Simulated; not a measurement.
# From PBEsol to G0W0: SnS (rocksalt (001) film, 2 layers)

Aim: the quasiparticle gap of SnS (rocksalt (001) film, 2 layers), starting from PBEsol.

Calculated with an electronic-structure code; PBEsol, then G0W0 on it, plane waves, PAW.

### Step 1. The structure

The cell holds 4 atoms: 2 Sn and 2 S. Cell: a = 4.101 Å, b = 4.101 Å, c = 28.700 Å, α = 90.0°, β = 90.0°, γ = 90.0°. It derives from SnS. Vacuum lies along c.

The structure was relaxed with PBEsol (ions only). The runs that relaxed it are not among those shown. The Coulomb interaction is cut off across the vacuum.

### Step 2. Bands along the symmetry lines

The cheap functional maps the bands first; the places of the edges decide which points the dearer methods must see.

This step: DFT, PBEsol, plane waves, PAW; PAW set soft_1.

input.yaml reads:

```yaml
crystal:
  lattice:
    - [4.1012193309, 0.0, 0.0]
    - [0.0, 4.1012193309, 0.0]
    - [0.0, 0.0, 28.7]
  atoms:
    - { symbol: Sn, position: [0.0, 0.0, 0.4521656595] }
    - { symbol: S, position: [0.5, 0.5, 0.4588981289] }
    - { symbol: Sn, position: [0.5, 0.5, 0.5478343405] }
    - { symbol: S, position: [0.0, 0.0, 0.5411018711] }
  periodic: [true, true, false]
kpoints:
  mp_grid: { grid: [6, 6, 1] }
  band_path:
    path: [[0, 0, 0], [0.5, 0, 0], [0.5, 0.5, 0], [0, 0.5, 0], [0, 0, 0]]
    npoints: 10
hamiltonian:
  xc: pbesol
  pseudopotentials: { kind: paw, paw: { folder: soft_1 }, xc_functional: pbe }
scf:
  occupations: { method: fermi_dirac, width: 0.02 }
  n_extra_bands: 5
output:
  eigenvalues: true
  write_density: true
  write_potential: true
  elf: true
  volumetric_format: npy
```

Run with:

```sh
$ dft run input.yaml --threads 8 --pin off --max-ram 17510MiB --backend cpu --events-out ev --progress --plain --runs-dir out
```

Numbers of over 12 decimals in the logs are rounded to 6 here.

The program printed:

```text
scf.n_extra_bands = 5 over 20 filled bands (N_el = 40.0): the run solves 25 bands
Engine: dft, aarch64-unknown-linux-gnu
Pseudopotentials: kind: paw
Pseudopotential: Sn, paw, valence charge 14, recommended cutoff 420 eV (normal), soft_1/Sn.paw
Pseudopotential: S, paw, valence charge 6, recommended cutoff 420 eV (normal), soft_1/S.paw
Functional definition: PBEsol
  exchange = pbesol_x
  correlation = pbesol_c
Crystal: 4 atoms, lattice volume = 482.734 Å³
Basis set: ecut = 420 eV, 9447 PW (Γ)
Bands: 25, of which v1, the nominal top of the filled ones, is band 20 counted from 1 (19 counted from 0)
Symmetry: 16 space group operations
Space group: P4/nmm (ITA 129), of the structure as read, at distance tolerance 7.8e-5 Å
k-points: 10 of 36
Non-local potential: Sn, projectors of the file, l = 0: 2, l = 1: 2, l = 2: 2, l = 3: 1
Non-local potential: S, projectors of the file, l = 0: 2, l = 1: 2, l = 2: 1
PAW form: soft (Blöchl's): semilocal exchange-correlation on the pseudo side does not see the compensation charge
PAW frozen core: Sn, regenerated for the run's functional, and the local potential with it (the file was generated under x = pbe(κ = 0.804, μ = 0.219515), c = pbe(β = 0.066725))
PAW frozen core: S, regenerated for the run's functional, and the local potential with it (the file was generated under x = pbe(κ = 0.804, μ = 0.219515), c = pbe(β = 0.066725))
PAW one-centre angular grid: Sn, 590 points (default); XC on 64 Gauss nodes
PAW one-centre angular grid: S, 110 points (default); XC on 64 Gauss nodes
Initial density: superposition of atomic densities (neutral atoms: chi_scale 0, normalization atom)
Initial wavefunctions: pseudopotential atomic-orbital guess
Functional: x = pbesol(κ = 0.804, μ = 0.123457), c = pbesol(β = 0.046)
SCF iter   1: F=—  HF=-13671.787364 eV  |F-HF|=—  |Δ(HF+E_count)|=         —  Δρ=1.52e-2  dr2=2.56e0  ethr=3.10e-3  ⟨swp⟩=18.1  Hψ=2116  notcnv=0
preconditioner: auto → Resta (q_TF=auto, 1.801 Å⁻¹)  ε∞=1.4  [insulator: Δε(μ)=2.025 eV  Ē_g=16.207 eV  σ=0.020 eV  W_gap=1.00  n_scr=52 (ndim 8)  ℏωp=10.7 eV  f_vac=0.739  D(μ)=0.00/eV (n_scr^D=0)  ε∞_Penn≈1.4  vacuum switching on, ρ_ref=1.9e-2 e/Å³]
SCF iter   2: F=—  HF=-13671.104947 eV  |F-HF|=—  |Δ(HF+E_count)|=   6.82e-1  Δρ=7.19e-3  dr2=2.71e-1  ethr=3.10e-3  ⟨swp⟩=4.0  Hψ=561  notcnv=0  defer=10
SCF iter   3: F=—  HF=-13671.051616 eV  |F-HF|=—  |Δ(HF+E_count)|=   5.33e-2  Δρ=3.01e-3  dr2=4.12e-2  ethr=6.78e-4  ⟨swp⟩=3.4  Hψ=481  notcnv=0  defer=10
SCF iter   4: F=—  HF=-13671.050864 eV  |F-HF|=—  |Δ(HF+E_count)|=   7.52e-4  Δρ=8.47e-4  dr2=6.14e-3  ethr=1.03e-4  ⟨swp⟩=3.8  Hψ=517  notcnv=0  defer=11
SCF iter   5: F=—  HF=-13671.050063 eV  |F-HF|=—  |Δ(HF+E_count)|=   8.01e-4  Δρ=3.47e-4  dr2=3.60e-4  ethr=1.54e-5  ⟨swp⟩=3.8  Hψ=593  notcnv=0  defer=10
SCF iter   6: F=—  HF=-13671.050122 eV  |F-HF|=—  |Δ(HF+E_count)|=   5.92e-5  Δρ=1.56e-4  dr2=1.72e-4  ethr=9.00e-7  ⟨swp⟩=3.1  Hψ=552  notcnv=0  defer=10
SCF iter   7: F=—  HF=-13671.050076 eV  |F-HF|=—  |Δ(HF+E_count)|=   4.65e-5  Δρ=5.53e-5  dr2=2.04e-5  ethr=4.30e-7  ⟨swp⟩=2.9  Hψ=548  notcnv=0  defer=10
SCF iter   8: F=—  HF=-13671.050182 eV  |F-HF|=—  |Δ(HF+E_count)|=   1.06e-4  Δρ=6.65e-6  dr2=2.39e-7  ethr=5.11e-8  ⟨swp⟩=3.3  Hψ=599  notcnv=0  defer=10
SCF iter   9: F=-13671.050182 eV  HF=-13671.050182 eV  |F-HF|=3.05e-9  |Δ(HF+E_count)|=   6.91e-8  Δρ=1.06e-6  dr2=3.96e-9  ethr=2.50e-10  ⟨swp⟩=16.5  Hψ=1228  notcnv=0
SCF 1 converged in 9 iterations: F = -13671.050182 eV  dr2 = 3.96e-9
  greatest PAW one-centre occupation: 0.993 electrons in one spin orbital (limit 2), on the Sn atom at site 2 (counted from 0), in its partial waves of l = 2
NSCF: frozen V_eff on 41 k-points
WARN: The output density's exchange-correlation potential varies sharply where the density is thin. Do not read a vacuum level from v_tot or v_xc, or from such a field of the output density. On a cell that repeats whose density bears no net charge and no dipole along the vacuum's axis use v_es (v_loc + v_h of the components); under efield.dipole_correction with no amplitude use v_es + v_field, which holds any externa [...]
SCF converged after 9 iterations
Free energy (F): -13671.050182 eV
Harris-Foulkes:  -13671.050182 eV  (|F-HF|=3.05e-9)
Internal energy: -13671.050182 eV  (E = F + TS)
E sigma→0 (E₀):  -13671.050182 eV
Fermi energy:    -3.832901 eV
--- Per-component energies (eV) ---
  E_band       = -704.545293
  E_kinetic    = 542.505904
  E_local      = -50303.980249  (includes V_loc(G=0)·N_el)
  E_nonlocal   = 363.831416
  E_hartree    = 24839.514389
  E_xc         = -424.496699
  E_vxc        = -324.267883  (∫ρ·V_xc dr)
  E_paw        = -9773.353471  (= ΣΔE_a)
  E_vpaw       = -661.661595  (= ΣTr[D̂ρ^β])
  E_aug_tail   = 0.000577  (compensation charges beyond the density's cutoff)
  E_ewald      = 21084.234374
  E_core_change = 0.693578  (= ΣΔE_core)
  E_smearing   = -0.000000  (= −TS)
  E_closure    = 0.000000  (closes the sum)
  Σ components = -13671.050182   (vs F -13671.050182, Δ=0.00e0)
--- Band table (eV; the first three rows and the last of 10) ---
  k-point 0: bands = [... 16 lower, -7.9124, -6.5302, -6.5302, -4.8824, -2.9380, -0.8231 (-0.8230°), -0.6422 (-0.6440°), 0.1241, ... 1 higher]
  k-point 1: bands = [... 16 lower, -7.5293, -6.3942, -5.7858, -5.0240, -2.7485, -1.3410 (-1.3410°), -0.7808 (-0.7808°), -0.5266, ... 1 higher]
  k-point 2: bands = [... 16 lower, -6.9351, -6.1740, -5.3254, -4.6750, -2.9904, -2.1470, -2.0465, -1.4489, ... 1 higher]
  k-point 9: bands = [... 16 lower, -8.0455, -8.0455, -6.3759, -6.3759, -0.5816, -0.5816, 0.1879, 0.1879, ... 1 higher]
  ° read free of the cell's end (the report's vacuum.weakly_bound_levels)
```

Elapsed: 4 s, on 8 threads of Arm Neoverse V1, shared host; peak memory 0.98 GiB.

In the SCF lines HF is the Harris–Foulkes energy and dr2 the Hartree energy of the density residual, in eV; the loop may stop once dr2 is under the threshold and the program's other checks hold. Hψ counts applications of the Hamiltonian.

Numbers from this step:

```
filled bands                    : 20
gap                             : 1.157 eV
valence top at                  : k = (0.400, 0.000, 0.000)
conduction bottom at            : k = (0.400, 0.000, 0.000)
least direct gap                : 1.157 eV
cell height                     : 28.7 Å
thickness between outer atoms   : 2.746 Å
ionisation potential (top face) : 4.464 eV
electron affinity (top face)    : 3.307 eV
```

The gap is direct, at (0.400, 0.000, 0.000).

Electronic bands along the path, in eV, zero at the top of the highest nominally filled band:

| point | band 17 | band 18 | band 19 | band 20 | band 21 | band 22 | band 23 | band 24 |
| --- | --- | --- | --- | --- | --- | --- | --- | --- |
| Γ | -3.45 | -2.07 | -2.07 | -0.42 | 1.53 | 3.64 | 3.82 | 4.59 |
| halfway | -2.74 | -1.80 | -0.75 | -0.73 | 1.97 | 2.24 | 2.97 | 3.66 |
| X | -1.96 | -1.96 | -0.39 | -0.39 | 1.58 | 1.58 | 2.29 | 2.29 |
| halfway | -2.51 | -2.51 | -1.63 | -1.63 | 2.64 | 2.64 | 3.80 | 3.80 |
| S | -3.58 | -3.58 | -1.91 | -1.91 | 3.88 | 3.88 | 4.65 | 4.65 |
| halfway | -2.51 | -2.51 | -1.63 | -1.63 | 2.64 | 2.64 | 3.80 | 3.80 |
| Y | -1.96 | -1.96 | -0.39 | -0.39 | 1.58 | 1.58 | 2.29 | 2.29 |
| halfway | -2.74 | -1.80 | -0.75 | -0.73 | 1.97 | 2.24 | 2.97 | 3.66 |
| Γ | -3.45 | -2.07 | -2.07 | -0.42 | 1.53 | 3.64 | 3.82 | 4.59 |

Valence density in the ca plane at fractional y = 0.000, with atoms of Sn and S within 0.2 Å of it. It is the smooth field of the valence electrons, not physical close to the nuclei.

Ten steps, logarithmic in the rise over the least value, from '0' (0 e/Å³) to '9' (11 e/Å³), each cell a mean:
```
00000000000000000013689853344444210000000000
00000000000000000012467532234443200000000000
00000000000000000001233221123332100000000000
00000000000000000000111110111111000000000000
00000000000000000000001000000100000000000000
00000000000000000000000000000000000000000000
00000000000000000000011100011110000000000000
00000000000000000001122211112221000000000000
00000000000000000012345422234442100000000000
00000000000000000013578742344444200000000000
00000000000000000013799853354344210000000000
```
Columns run along c (16.0 Å, from fractional 0.18 to 0.73 of the cell), rows up along a (4.1 Å). Atoms in or near the plane, at fractional coordinates: Sn at (0.45, 0.00), S at (0.54, 0.00).

ELF in the ca plane at fractional y = 0.000, with atoms of Sn and S within 0.2 Å of it. It is the smooth field of the valence electrons, not physical close to the nuclei.

Values, 6 rows by 16 columns, each cell a mean:
```
0.00 0.00 0.00 0.00 0.02 0.36 0.75 0.30 0.15 0.55 0.55 0.80 0.29 0.01 0.00 0.00
0.00 0.00 0.00 0.00 0.00 0.07 0.37 0.38 0.24 0.28 0.67 0.50 0.07 0.00 0.00 0.00
0.00 0.00 0.00 0.00 0.00 0.00 0.02 0.08 0.08 0.05 0.12 0.07 0.01 0.00 0.00 0.00
0.00 0.00 0.00 0.00 0.00 0.01 0.06 0.14 0.11 0.08 0.23 0.13 0.01 0.00 0.00 0.00
0.00 0.00 0.00 0.00 0.01 0.14 0.53 0.41 0.25 0.38 0.77 0.65 0.13 0.00 0.00 0.00
0.00 0.00 0.00 0.00 0.03 0.43 0.77 0.25 0.10 0.58 0.38 0.78 0.34 0.01 0.00 0.00
```
Columns run along c (16.0 Å, from fractional 0.18 to 0.73 of the cell), rows up along a (4.1 Å). Atoms in or near the plane, at fractional coordinates: Sn at (0.45, 0.00), S at (0.54, 0.00).

### Step 3. One-shot GW

G0W0 replaces the xc potential by the self-energy, built once from these orbitals. Only a window of levels is corrected, while the sums run over the empty bands that the input names. This step takes PAW set soft_1 files.

This step: G0W0 on PBEsol, plane waves, PAW; PAW set soft_1.

input.yaml, the sections that differ from step 2:

```yaml
kpoints:
  mp_grid: { grid: [4, 4, 1] }
scf:
  occupations: { method: fixed }
  convergence: { dr2_threshold: 1.0e-10 }
gw:
  n_empty_bands: 387
  ecut_chi: 50.0
  qp_bands: [v2, c2]
  qp_kpoints: band_edges
  screening: { model: contour_deformation }
# crystal, hamiltonian: as in step 2
# output: removed
```

The program printed:

```text
[...]
Crystal: 4 atoms, lattice volume = 482.734 Å³
Basis set: ecut = 420 eV, 9447 PW (Γ)
Bands: 24, of which v1, the nominal top of the filled ones, is band 20 counted from 1 (19 counted from 0)
Symmetry: 16 space group operations
[...]
k-points: 6 of 16
[...]
SCF iter   1: F=—  HF=-13671.811488 eV  |F-HF|=—  |Δ(HF+E_count)|=         —  Δρ=1.50e-2  dr2=2.50e0  ethr=3.10e-3  ⟨swp⟩=7.5  Hψ=767  notcnv=0  defer=10
[...]
SCF iter  10: F=-13671.089173 eV  HF=-13671.089173 eV  |F-HF|=5.09e-11  |Δ(HF+E_count)|=  2.13e-10  Δρ=7.96e-8  dr2=5.49e-11  ethr=1.00e-12  ⟨swp⟩=19.8  Hψ=873  notcnv=0
SCF 1 converged in 10 iterations: F = -13671.089173 eV  dr2 = 5.49e-11
[...]
NSCF: frozen V_eff on 6 k-points
G₀W₀ screening: q 1/6
[... further progress lines ...]
SCF converged after 10 iterations
Free energy (F): -13671.089173 eV
[...]
Internal energy: -13671.089173 eV  (E = F + TS)
E sigma→0 (E₀):  -13671.089173 eV
Fermi energy:    -4.802909 eV
[...]
--- Band table (eV; the first three rows and the last of 6) ---
  k-point 0: bands = [... 16 lower, -7.9164, -6.5388, -6.5388, -4.8897, -2.9366, -0.8205 (-0.8205°), -0.6423, 0.1253]
  k-point 1: bands = [... 16 lower, -7.2049, -6.2746, -5.2163, -5.1972, -2.4959, -2.2182, -1.4922, -0.8086]
  k-point 2: bands = [... 16 lower, -6.4303, -6.4303, -4.8581, -4.8581, -2.8819, -2.8819, -2.1717, -2.1717]
  k-point 5: bands = [... 16 lower, -8.0512, -8.0512, -6.3799, -6.3799, -0.5813, -0.5813, 0.1876, 0.1876]
  ° read free of the cell's end (the report's vacuum.weakly_bound_levels)
--- G₀W₀: contour deformation, 6 samples at zero and on the imaginary axis and 1 off it, 16 q-points, 387 empty bands' worth ---
  eigenvalues of the whole cell's RPA ε∞ on this k-mesh (on a slab, of 1 + 4πα/V) = 1.1758, 3.7868, 3.7868; static W/v taken at q = 0 is 0.475321
  bands read: the sum over 407 bands ends inside a degenerate multiplet in 3 slots, whose members it reads at an even weight; the widest, k=2: bands 407 to 408 (counted from 1) at 1/2 each
  gw.qp_kpoints: band_edges: 4 of 6 stored k-points solved, in 1 pass; an edge of the gap read off the rows below is read off those points alone
    valence top: of the k-points left out ik 4 came nearest to being solved in a further pass, in band 19 (counted from 1, as in the quasiparticle table): it holds the edge there only if its correction is more favourable than any solved in that band by at least 1.257 eV; those differ by 0.102 eV
    conduction bottom: of the k-points left out ik 4 came nearest to being solved in a further pass, in band 21 (counted from 1, as in the quasiparticle table): it holds the edge there only if its correction is more favourable than any solved in that band by at least 1.116 eV; those differ by 0.198 eV
    ik  band        ε_KS         Σx   Σc(E_QP)       V_xc       Z   E_QP_lin       E_QP  E_QP is
     0    19     -6.5388   -17.1637     2.5685   -14.3535  0.6800    -6.7815    -6.7804  root
     0    20     -4.8897   -17.3287     1.8234   -15.3017  0.7078    -5.0947    -5.0933  root
     0    21     -2.9366    -5.3672    -2.9816    -8.7391  0.7533    -2.5407    -2.5463  root
     0    22     -0.8205    -5.2027    -3.9081    -9.5505  0.7441    -0.3701    -0.3808  root
     1    19     -5.2163   -16.3859     1.3371   -14.9089  0.7130    -5.3569    -5.3562  root
     1    20     -5.1972   -16.3310     1.6522   -14.4345  0.7081    -5.4437    -5.4415  root
     1    21     -2.4959    -5.7185    -3.1418    -9.3169  0.7472    -2.0312    -2.0394  root
     1    22     -2.2182    -8.2051    -3.3076   -12.1196  0.7330    -1.5965    -1.6113  root
     2    19     -4.8581   -14.5588     0.7282   -13.6782  0.7233    -5.0113    -5.0105  root
     2    20     -4.8581   -14.5588     0.7282   -13.6782  0.7233    -5.0113    -5.0105  root
     2    21     -2.8819    -9.5218    -2.8523   -12.9627  0.7332    -2.2808    -2.2932  root
     2    22     -2.8819    -9.5218    -2.8523   -12.9627  0.7332    -2.2808    -2.2932  root
     3    19     -5.8392   -15.6600     1.4480   -13.9991  0.7056    -6.0541    -6.0521  root
     3    20     -4.8029   -16.3745     1.3500   -14.8463  0.7148    -4.9821    -4.9811  root
     3    21     -2.7527    -7.5701    -3.2601   -11.4165  0.7402    -2.1532    -2.1665  root
     3    22     -1.8545    -9.4097    -3.2670   -13.3587  0.7224    -1.1466    -1.1724  root
```

The job ended after 45 s (8 threads; peak memory 4 GiB).

This step gave:

```
bands summed                                 : 407
plane waves in the screening matrix          : 413
q-points in the mesh                         : 16
G0W0 gap on the mesh                         : 2.435 eV
k of the valence top                         : 0.25, 0.25, 0
k of the conduction bottom                   : 0, 0, 0
starting gap on the mesh                     : 1.866 eV
Z at the valence top                         : 0.7148
Z at the conduction bottom                   : 0.7533
least direct G0W0 gap on the computed points : 2.547 eV
```

The gap on the mesh goes from 1.87 eV to 2.43 eV, a correction of +0.57 eV. Between the two edge states, bare exchange in place of the xc potential would open the gap by 4.90 eV, and correlation takes back 4.33 eV. The start differs from the 1.16 eV found before because this mesh misses an edge.

Limits: finite bands, cutoff and mesh; coarse mesh for a sheet; no spin-orbit coupling. v1 is the top filled band, c1 the lowest empty one. The levels before and after the correction (eV, zero at the valence-band top of each column):

|  | conduction bottom | valence top |
| --- | --- | --- |
| Kohn-Sham | 1.87 | 0.00 |
| G0W0 | 2.43 | 0.00 |

|  | level | occupation | energy (eV) |
| --- | --- | --- | --- |
| Kohn-Sham | Γ v2 | 2 | -1.736 |
| Kohn-Sham | Γ v1 | 2 | -0.087 |
| Kohn-Sham | Γ c1 | 0 | 1.866 |
| Kohn-Sham | Γ c2 | 0 | 3.982 |
| Kohn-Sham | (0.25 0.25 0) v2 | 2 | -1.036 |
| Kohn-Sham | (0.25 0.25 0) v1 | 2 | 0.000 |
| Kohn-Sham | (0.25 0.25 0) c1 | 0 | 2.050 |
| Kohn-Sham | (0.25 0.25 0) c2 | 0 | 2.948 |
| G0W0 | Γ v2 | 2 | -1.799 |
| G0W0 | Γ v1 | 2 | -0.112 |
| G0W0 | Γ c1 | 0 | 2.435 |
| G0W0 | Γ c2 | 0 | 4.600 |
| G0W0 | (0.25 0.25 0) v2 | 2 | -1.071 |
| G0W0 | (0.25 0.25 0) v1 | 2 | 0.000 |
| G0W0 | (0.25 0.25 0) c1 | 0 | 2.815 |
| G0W0 | (0.25 0.25 0) c2 | 0 | 3.809 |

[end of part 1 of 2]

[Paths, hosts, dates, memory and timing lines, banners, echoed tables and standing remarks are left out of the program output.]

[Logs are printed without paths, hosts, clocks, repeated set-up lines and the standing remarks that a program may print on its own settings, such as how far it seeks lower states.]

[Runs of the session that timed out or met a known fault of the program may be left out.]

[Cells called generated may have been cut or substituted from an entry of the Crystallography Open Database or the Materials Project.]

[Hosts, paths, dates, database ids (printed as entryN), source tags and the programs' standing remarks are cut or masked in the printed files.]
